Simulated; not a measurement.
# Simulated STM of Nb(211), part 3 of 3

Aim: Tersoff-Hamann images and vacuum spectra of Nb(211).

Plane-wave DFT, PBE, built-in PAW (the session's first sound run).

So far, work function, upper face (eV): step 2 (relaxation, PBE) 3.79; step 3 (band densities for the images, PBE) 3.77; step 4 (another functional: hamiltonian.xc = "lda") 4.05.

### Step 5. Another functional: hamiltonian.xc = "rpbe"

This step: plane-wave DFT, RPBE, built-in PAW; Tersoff-Hamann images, but for the change named below.

The geometry is kept and the functional is RPBE; other changes against the main runs: but for the change named below files.

Contents of input.yaml:

```yaml
crystal:
  lattice:
    - [2.85788383, 0.0, 0.0]
    - [0.0, 4.66690476, 0.0]
    - [0.0, 0.0, 25.0833161512]
  atoms:
    - { symbol: Nb, position: [0.0, 0.5, 0.338870664] }
    - { symbol: Nb, position: [0.33333333, 0.0, 0.3925804427] }
    - { symbol: Nb, position: [0.6758741818, 0.5, 0.4420985161] }
    - { symbol: Nb, position: [0.0187855631, 0.0, 0.4980850713] }
    - { symbol: Nb, position: [0.3670571065, 0.5, 0.5523338597] }
    - { symbol: Nb, position: [0.703117797, 0.0, 0.605415738] }
    - { symbol: Nb, position: [0.0642146678, 0.5, 0.652462036] }
kpoints:
  mp_grid: { grid: [20, 14, 1] }
hamiltonian:
  xc: rpbe
scf:
  occupations: { method: fermi_dirac, width: 0.05 }
  convergence: { dr2_threshold: 1.0e-09 }
  n_extra_bands: 17
efield:
  axis: 3
  dipole_correction: true
  ramp_position: 0.97
  ramp_width: 0.06
output:
  band_densities: [{ e_range: [-0.5, 0] }, { e_range: [0, 0.5] }]
  write_potential: true
  write_density: true
  volumetric_format: npy
```

Command:

```bash
> dft run input.yaml --threads 4 --pin off --max-ram 6144MiB --backend cpu --events-out ev --progress --plain --runs-dir out
```

Numbers of over 12 decimals in the logs are rounded to 6 here.

The program printed:

```text
[...]
Crystal: 7 atoms, lattice volume = 334.548 Å³
Basis set: ecut = 420 eV, 6537 PW (Γ)
Bands: 63, of which v1, the nominal top of the filled ones, is band 46 counted from 1 (45 counted from 0)
Symmetry: 2 space group operations
[...]
k-points: 88 of 280 (time reversal used)
[...]
SCF iter   1: F=—  HF=-31910.607932 eV  |F-HF|=—  |Δ(HF+E_count)|=         —  Δρ=7.84e-3  dr2=3.92e0  ethr=1.77e-3  p=-0.012 e·Å  D=-6.64e-3 V/Å  ΔV_dip=0.17 eV  dr2_dipole=5.38e-2  V_vac-E_F(+/−)=4.16/4.00 eV  ⟨swp⟩=8.2  Hψ=24326  notcnv=0  defer=134
[...]
SCF iter  10: F=-31910.492627 eV  HF=-31910.492627 eV  |F-HF|=1.16e-10  |Δ(HF+E_count)|=   4.17e-9  Δρ=3.47e-7  dr2=8.58e-10  ethr=1.10e-12  p=-0.011 e·Å  D=-5.78e-3 V/Å  ΔV_dip=0.15 eV  dr2_dipole=1.45e-10  V_vac-E_F(+/−)=3.62/3.48 eV  ⟨swp⟩=13.7  Hψ=20518  notcnv=0
SCF 1 converged in 10 iterations: F = -31910.492627 eV  dr2 = 8.58e-10
[...]
SCF converged after 10 iterations
Free energy (F): -31910.492627 eV
[...]
Internal energy: -31910.401663 eV  (E = F + TS)
E sigma→0 (E₀):  -31910.447145 eV
Entropy (-TS):   -0.090965 eV (-12.995 meV/atom)
Fermi energy:    4.649826 eV
Dipole field:    D = -0.005796 V/Å  (p = -0.010715 e·Å, saw-weighted, corrected)
Work function:   Φ+ = 3.6202 eV   Φ− = 3.4748 eV
[...]
--- Band table (eV; the first three rows and the last of 88) ---
  k-point 0: bands = [... 42 lower, 4.0228, 4.3970, 4.4527, 4.6849, 4.8939, 4.8945, 5.0255, 5.1416, ... 13 higher]
  k-point 1: bands = [... 42 lower, 4.1076, 4.3863, 4.4878, 4.6694, 4.8654, 4.9239, 5.1029, 5.1937, ... 13 higher]
  k-point 2: bands = [... 42 lower, 4.2411, 4.4481, 4.6090, 4.6475, 4.8209, 5.0088, 5.2385, 5.3990, ... 13 higher]
  k-point 87: bands = [... 42 lower, 4.4985, 4.5463, 4.6160, 4.6765, 5.2853, 5.9901, 6.1155, 6.2437, ... 13 higher]
--- Band densities, each state counted as filled ---
  window                                       electrons  max residual (eV)  cut levels
  e_range: [-0.5, 0]                            5.792857             6.2e-6           0
  e_range: [0, 0.5]                             4.214286             4.0e-4           0
```

Wall time 50 s (4 threads of Arm Neoverse V2, shared host); peak memory 2.1 GiB.

Numbers from this step:

```
energy at zero smearing        : -31910.4471 eV
work function, upper face      : 3.620 eV
work function, lower face      : 3.475 eV
dipole along the normal        : -0.01072 e·Å
decay constant at -0.5 V       : 1.009 Å⁻¹
decay constant at +0.5 V       : 0.9190 Å⁻¹
step between the vacuum levels : 0.1454 eV
```

Tip height over the top atom over a1 and a2. Constant current at the density 4.191e-04 e/Å^3, sample bias -0.5 V.

Values in Å, 12 rows by 16 columns, each cell a mean:
```
2.62 2.62 2.61 2.62 2.63 2.64 2.65 2.66 2.67 2.67 2.67 2.67 2.67 2.66 2.65 2.63
2.76 2.75 2.75 2.75 2.76 2.77 2.78 2.79 2.80 2.81 2.81 2.81 2.80 2.79 2.78 2.77
2.92 2.91 2.91 2.91 2.92 2.92 2.93 2.94 2.95 2.96 2.96 2.96 2.96 2.95 2.94 2.93
3.09 3.08 3.08 3.07 3.08 3.08 3.09 3.09 3.10 3.11 3.11 3.12 3.11 3.11 3.10 3.10
3.18 3.17 3.16 3.16 3.16 3.16 3.17 3.18 3.18 3.19 3.19 3.20 3.20 3.19 3.19 3.18
3.21 3.21 3.20 3.20 3.20 3.20 3.20 3.21 3.22 3.22 3.23 3.23 3.23 3.23 3.23 3.22
3.19 3.18 3.18 3.17 3.17 3.18 3.18 3.19 3.20 3.20 3.21 3.21 3.21 3.21 3.20 3.20
3.11 3.10 3.10 3.10 3.10 3.10 3.11 3.11 3.12 3.13 3.13 3.13 3.13 3.13 3.12 3.12
2.98 2.98 2.97 2.97 2.97 2.98 2.99 3.00 3.01 3.01 3.02 3.02 3.01 3.01 3.00 2.99
2.79 2.78 2.78 2.78 2.79 2.80 2.81 2.82 2.83 2.84 2.84 2.84 2.83 2.82 2.81 2.80
2.65 2.64 2.64 2.64 2.65 2.66 2.67 2.68 2.69 2.70 2.70 2.70 2.69 2.68 2.67 2.66
2.57 2.57 2.57 2.57 2.58 2.59 2.60 2.61 2.62 2.62 2.62 2.62 2.62 2.61 2.60 2.58
```
Columns: a1 from 0 to 0.95; rows upwards: a2 from 0 to 0.938.

Tip height over the top atom over a1 and a2. Constant current at the density 7.794e-04 e/Å^3, sample bias +0.5 V.

Ten even steps from '0' (2.61 Å) to '9' (3.22 Å):
```
00000000011111111111
22111112222222222222
33333333444444444444
55555555566666666665
77777777777777777777
88888888888899998888
99999999999999999999
99999999999999999999
99999999999999999999
88888888888899998888
77777777777777777777
55555555566666666665
33333333444444444444
22111112222222222222
00000000011111111111
00000000000001111000
```
Columns: a1 from 0 to 0.95; rows upwards: a2 from 0 to 0.938.

The work function comes to 3.62 eV, -0.15 eV from the first level.

### Step 6. Another functional: hamiltonian.xc = "hse06"

This step: plane-wave DFT, HSE06, built-in PAW; Tersoff-Hamann images, but for the change named below.

The geometry is kept and the functional is HSE06; other changes against the main runs: but for the change named below files and k-mesh 20×14×1 → 10×6×1.

input.yaml: that of step 5 with these lines changed.

```diff
@@ -14,5 +14,5 @@
 kpoints:
-  mp_grid: { grid: [20, 14, 1] }
+  mp_grid: { grid: [10, 6, 1] }
 hamiltonian:
-  xc: rpbe
+  xc: hse06
 scf:
```

The program printed:

```text
[...]
Crystal: 7 atoms, lattice volume = 334.548 Å³
Basis set: ecut = 420 eV, 6537 PW (Γ)
Bands: 63, of which v1, the nominal top of the filled ones, is band 46 counted from 1 (45 counted from 0)
Symmetry: 2 space group operations
[...]
k-points: 24 of 60 (time reversal used)
[...]
k-point 23: bands = [... 42 lower, 4.2661, 4.4019, 4.5714, 4.7064, 5.4185, 6.1553, 6.2997, 6.5284, ... 13 higher]
--- Band densities, each state counted as filled ---
  window                                       electrons  max residual (eV)  cut levels
  e_range: [-0.5, 0]                            4.400000             2.0e-4           0
  e_range: [0, 0.5]                             3.833333             1.6e-4           0
[key lines of the parts left out:]
Free energy (F): -31875.236664 eV
Fermi energy:    4.546757 eV
Dipole field:    D = -0.008828 V/Å  (p = -0.016321 e·Å, saw-weighted, corrected)
Work function:   Φ+ = 3.7218 eV   Φ− = 3.5004 eV
```

Run time: 6.8 min. Hardware: 4 threads; peak memory 5.3 GiB.

The work function comes to 3.72 eV, -0.05 eV from the first level.

### Step 7. A changed input

This step: plane-wave DFT, PBE, built-in PAW; Tersoff-Hamann images.

A run with a changed input: it repeats the earlier run that gave the images with kpoints.mp_grid.grid from [20, 14, 1] to [5, 3, 1]; its output block differs too.

input.yaml: that of step 6 with these lines changed.

```diff
@@ -14,5 +14,5 @@
 kpoints:
-  mp_grid: { grid: [10, 6, 1] }
+  mp_grid: { grid: [5, 3, 1] }
 hamiltonian:
-  xc: hse06
+  xc: pbe
 scf:
```

The program printed:

```text
[...]
Crystal: 7 atoms, lattice volume = 334.548 Å³
Basis set: ecut = 420 eV, 6537 PW (Γ)
Bands: 63, of which v1, the nominal top of the filled ones, is band 46 counted from 1 (45 counted from 0)
Symmetry: 2 space group operations
[...]
k-points: 6 of 15 (time reversal used)
[...]
SCF iter   1: F=—  HF=-31862.131043 eV  |F-HF|=—  |Δ(HF+E_count)|=         —  Δρ=7.73e-3  dr2=3.22e0  ethr=1.77e-3  p=-0.012 e·Å  D=-6.64e-3 V/Å  ΔV_dip=0.17 eV  dr2_dipole=9.93e-2  V_vac-E_F(+/−)=4.22/4.05 eV  ⟨swp⟩=8.7  Hψ=1670  notcnv=0  defer=10
[...]
SCF iter  11: F=-31862.034428 eV  HF=-31862.034428 eV  |F-HF|=1.24e-10  |Δ(HF+E_count)|=   1.65e-9  Δρ=1.51e-7  dr2=1.52e-10  ethr=1.10e-12  p=-0.011 e·Å  D=-5.79e-3 V/Å  ΔV_dip=0.15 eV  dr2_dipole=2.67e-11  V_vac-E_F(+/−)=3.76/3.62 eV  ⟨swp⟩=12.2  Hψ=1293  notcnv=0
SCF 1 converged in 11 iterations: F = -31862.034428 eV  dr2 = 1.52e-10
[...]
SCF converged after 11 iterations
Free energy (F): -31862.034428 eV
[...]
Internal energy: -31861.953283 eV  (E = F + TS)
E sigma→0 (E₀):  -31861.993856 eV
Entropy (-TS):   -0.081145 eV (-11.592 meV/atom)
Fermi energy:    4.536379 eV
Dipole field:    D = -0.005800 V/Å  (p = -0.010723 e·Å, saw-weighted, corrected)
Work function:   Φ+ = 3.7650 eV   Φ− = 3.6195 eV
[...]
--- Band table (eV; the first three rows and the last of 6) ---
  k-point 0: bands = [... 42 lower, 3.8907, 4.2770, 4.3197, 4.5577, 4.7545, 4.7672, 4.9052, 5.0048, ... 13 higher]
  k-point 1: bands = [... 42 lower, 4.0261, 4.1365, 4.4936, 4.7128, 4.7197, 5.2696, 5.3888, 5.9946, ... 13 higher]
  k-point 2: bands = [... 42 lower, 3.9922, 4.1778, 4.1973, 4.5217, 4.5951, 4.7081, 4.9162, 5.2434, ... 13 higher]
  k-point 5: bands = [... 42 lower, 3.9741, 4.1458, 4.4369, 4.7726, 5.3297, 5.3897, 5.9162, 6.1785, ... 13 higher]
--- Band densities, each state counted as filled ---
  window                                       electrons  max residual (eV)  cut levels
  e_range: [-0.5, 0]                            5.066667             5.0e-6           0
  e_range: [0, 0.5]                             3.866667             5.2e-5           0
```

Run time: 4.5 s. Hardware: 4 threads; peak memory 0.72 GiB.

| quantity | this run | earlier run | difference |
| --- | --- | --- | --- |
| work function, upper face (eV) | 3.765 | 3.769 | -0.0040 |
| work function, lower face (eV) | 3.619 | 3.625 | -0.0058 |
| dipole along the normal (e·Å) | -0.01072 | -0.01059 | -1.3e-4 |
| decay constant at -0.5 V (Å⁻¹) | 1.073 | 1.047 | 0.026 |
| corrugation at -0.5 V, setpoint from 3 Å (Å) | 0.6070 | 0.6530 | -0.046 |
| decay constant at +0.5 V (Å⁻¹) | 0.9158 | 0.9617 | -0.046 |
| corrugation at +0.5 V, setpoint from 3 Å (Å) | 0.6791 | 0.5783 | 0.10 |

What moves beyond 0.01 in its unit (for the dipole 0.5 % and 5e-5 e·Å, for corrugations under 0.1 Å a tenth of their size): corrugation at +0.5 V, setpoint from 3 Å (+0.101 Å), corrugation at -0.5 V, setpoint from 3 Å (-0.046 Å), decay constant at +0.5 V (-0.0459 Å⁻¹), decay constant at -0.5 V (+0.0261 Å⁻¹) and dipole along the normal (-0.000135 e·Å).

The change shows in the results, which are not taken further.

### Step 8. Varying the input: efield.amplitude = 0.2

Another changed input: it repeats the earlier run that gave the images with efield.amplitude to 0.2; its output block differs too.

input.yaml: that of step 7 with these lines changed.

```diff
@@ -14,3 +14,3 @@
 kpoints:
-  mp_grid: { grid: [5, 3, 1] }
+  mp_grid: { grid: [20, 14, 1] }
 hamiltonian:
@@ -26,2 +26,3 @@
   ramp_width: 0.06
+  amplitude: 0.2
 output:
```

The program printed:

```text
[...]
Crystal: 7 atoms, lattice volume = 334.548 Å³
Basis set: ecut = 420 eV, 6537 PW (Γ)
Bands: 63, of which v1, the nominal top of the filled ones, is band 46 counted from 1 (45 counted from 0)
Symmetry: 2 space group operations
[...]
k-points: 88 of 280 (time reversal used)
[...]
SCF iter   1: F=—  HF=-31869.238486 eV  |F-HF|=—  |Δ(HF+E_count)|=         —  Δρ=5.66e-2  dr2=8.44e1  ethr=3.10e-3  p=0.161 e·Å  D=8.70e-2 V/Å  ΔV_dip=-2.18 eV  dr2_dipole=8.11e-1  V_vac-E_F(+/−)=7.89/5.50 eV  ⟨swp⟩=8.9  Hψ=26344  notcnv=0  defer=130
[...]
SCF iter  14: F=-31861.979283 eV  HF=-31861.979283 eV  |F-HF|=2.98e-10  |Δ(HF+E_count)|=   2.24e-9  Δρ=1.91e-7  dr2=3.24e-10  ethr=1.10e-12  p=0.164 e·Å  D=8.88e-2 V/Å  ΔV_dip=-2.23 eV  dr2_dipole=2.34e-11  V_vac-E_F(+/−)=4.83/2.49 eV  ⟨swp⟩=2.6  Hψ=10388  notcnv=0
SCF 1 converged in 14 iterations: F = -31861.979283 eV  dr2 = 3.24e-10
[...]
SCF converged after 14 iterations
Free energy (F): -31861.979283 eV
[...]
Internal energy: -31861.887675 eV  (E = F + TS)
E sigma→0 (E₀):  -31861.933479 eV
Entropy (-TS):   -0.091608 eV (-13.087 meV/atom)
Fermi energy:    4.511293 eV
Dipole field:    D = 0.088827 V/Å  (p = 0.164226 e·Å, saw-weighted, corrected)
Work function:   not extracted (applied field tilts the vacuum); planar V_es + V_field profile in the machine report
[...]
--- Band table (eV; the first three rows and the last of 88) ---
  k-point 0: bands = [... 42 lower, 3.8857, 4.2574, 4.3150, 4.5453, 4.7452, 4.7535, 4.8715, 5.0003, ... 13 higher]
  k-point 1: bands = [... 42 lower, 3.9701, 4.2467, 4.3494, 4.5316, 4.7231, 4.7727, 4.9657, 5.0430, ... 13 higher]
  k-point 2: bands = [... 42 lower, 4.0973, 4.3064, 4.4723, 4.5112, 4.6813, 4.8559, 5.1137, 5.2457, ... 13 higher]
  k-point 87: bands = [... 42 lower, 4.3626, 4.4050, 4.4745, 4.5343, 5.1438, 5.8556, 5.9745, 6.0977, ... 13 higher]
--- Band densities, each state counted as filled ---
  window                                       electrons  max residual (eV)  cut levels
  e_range: [-0.5, 0]                            5.742857             5.3e-6           0
  e_range: [0, 0.5]                             4.228571             1.6e-4           0
```

The job ended after 79 s (4 threads; peak memory 2 GiB; 5.2 min of CPU time).

Numbers from this step:

```yaml
energy_at_zero_smearing: -31861.9335 eV
dipole_along_the_normal: 0.1642 e·Å
decay_constant_at_minus_0p5_v: 1.119 Å⁻¹
decay_constant_at_plus_0p5_v: 1.039 Å⁻¹
```

Tip height over the top atom over a1 and a2. Constant current at the density 3.544e-04 e/Å^3, sample bias -0.5 V.

Ten even steps from '_' (2.60 Å) to '@' (3.22 Å):
```
________________..................______
............::::::::::::::::::::::::::::
--------------========================--
++++++++++++++++++********************++
########################################
%%%%%%%%%%%%%%%%%%%%%%%%%%@@@@@@@@%%%%%%
@@@@@@@@@@@@@@@@@@@@@@@@@@@@@@@@@@@@@@@@
@@@@@@@@@@@@@@@@@@@@@@@@@@@@@@@@@@@@@@@@
@@@@@@@@@@@@@@@@@@@@@@@@@@@@@@@@@@@@@@@@
%%%%%%%%%%%%%%%%%%%%%%%%%%@@@@@@@@%%%%%%
########################################
++++++++++++++++++********************++
--------------========================--
............::::::::::::::::::::::::::::
________________..................______
________________________________________
```
Columns: a1 from 0 to 0.95; rows upwards: a2 from 0 to 0.938.

Tip height over the top atom over a1 and a2. Constant current at the density 6.498e-04 e/Å^3, sample bias +0.5 V.

Ten even steps from '0' (2.65 Å) to '9' (3.21 Å):
```
00000000011111111111
22111112222222222222
33333333344444444444
55555555556666666655
77777777777777777777
88888888888889988888
99999999999999999999
99999999999999999999
99999999999999999999
88888888888889988888
77777777777777777777
55555555556666666655
33333333344444444444
22111112222222222222
00000000011111111111
00000000000001110000
```
Columns: a1 from 0 to 0.95; rows upwards: a2 from 0 to 0.938.

| quantity | this run | earlier run | difference |
| --- | --- | --- | --- |
| dipole along the normal (e·Å) | 0.1642 | -0.01059 | 0.17 |
| decay constant at -0.5 V (Å⁻¹) | 1.119 | 1.047 | 0.071 |
| corrugation at -0.5 V, setpoint from 3 Å (Å) | 0.6252 | 0.6530 | -0.028 |
| decay constant at +0.5 V (Å⁻¹) | 1.039 | 0.9617 | 0.077 |
| corrugation at +0.5 V, setpoint from 3 Å (Å) | 0.5519 | 0.5783 | -0.026 |

The applied field differs between the two, so the dipoles differ in any case.

Besides the dipole, what moves beyond 0.01 in its unit (for the dipole 0.5 % and 5e-5 e·Å, for corrugations under 0.1 Å a tenth of their size): decay constant at +0.5 V (+0.0773 Å⁻¹), decay constant at -0.5 V (+0.0715 Å⁻¹), corrugation at -0.5 V, setpoint from 3 Å (-0.0278 Å) and corrugation at +0.5 V, setpoint from 3 Å (-0.0264 Å).

### Step 9. Results

| Item | Value |
| --- | --- |
| work function | 3.77 eV |
| filled states, sample bias -0.1 V, setpoint the mean density at 3 Å | corrugation 0.79 Å, highest 1.0 Å off the nearest upper atom (Nb) |
| filled states, sample bias -0.1 V, setpoint the mean density at 5 Å | corrugation 0.24 Å, highest 1.0 Å off the nearest upper atom (Nb) |
| filled states, sample bias -0.5 V, setpoint the mean density at 3 Å | corrugation 0.65 Å, highest 0.9 Å off the nearest upper atom (Nb) |
| filled states, sample bias -0.5 V, setpoint the mean density at 5 Å | corrugation 0.22 Å, highest 1.2 Å off the nearest upper atom (Nb) |
| filled states, sample bias -1 V, setpoint the mean density at 3 Å | corrugation 0.52 Å, highest over Nb |
| filled states, sample bias -1 V, setpoint the mean density at 5 Å | corrugation 0.18 Å, highest 1.0 Å off the nearest upper atom (Nb) |
| empty states, sample bias +0.1 V, setpoint the mean density at 3 Å | corrugation 0.72 Å, highest 0.9 Å off the nearest upper atom (Nb) |
| empty states, sample bias +0.1 V, setpoint the mean density at 5 Å | corrugation 0.21 Å, highest 1.0 Å off the nearest upper atom (Nb) |
| empty states, sample bias +0.5 V, setpoint the mean density at 3 Å | corrugation 0.58 Å, highest 1.0 Å off the nearest upper atom (Nb) |
| empty states, sample bias +0.5 V, setpoint the mean density at 5 Å | corrugation 0.19 Å, highest 1.2 Å off the nearest upper atom (Nb) |
| empty states, sample bias +1 V, setpoint the mean density at 3 Å | corrugation 0.63 Å, highest 1.3 Å off the nearest upper atom (Nb) |
| empty states, sample bias +1 V, setpoint the mean density at 5 Å | corrugation 0.21 Å, highest 1.3 Å off the nearest upper atom (Nb) |

**Reading.** The bright spots lie over a point to the side of Nb or, by bias and height, over a site between the upper atoms or, by bias and height, over Nb in the filled states and over a point to the side of Nb or, by bias and height, over a site between the upper atoms in the empty states, with corrugations from 0.18 to 0.79 Å. Between 3 and 5 Å the density falls as exp(−2κz) with κ from 0.93 to 1.06 Å⁻¹, so the current drops by a factor of 6.5 to 8.3 per ångström. On this stepped face the corrugation is mostly the profile of the step. Windows of 0.1 eV or less hold few states of the mesh, so their images are sensitive to sampling. The Tersoff-Hamann model takes an s-wave tip and leaves out forces between tip and sample. The in-plane cell was held at the value typed in, not relaxed. Spin-orbit coupling is left out.

[Logs are printed without paths, hosts, clocks, repeated set-up lines and the standing remarks that a program may print on its own settings, such as how far it seeks lower states.]

[Hosts, paths, dates, database ids (printed as entryN), source tags and the programs' standing remarks are cut or masked in the printed files.]
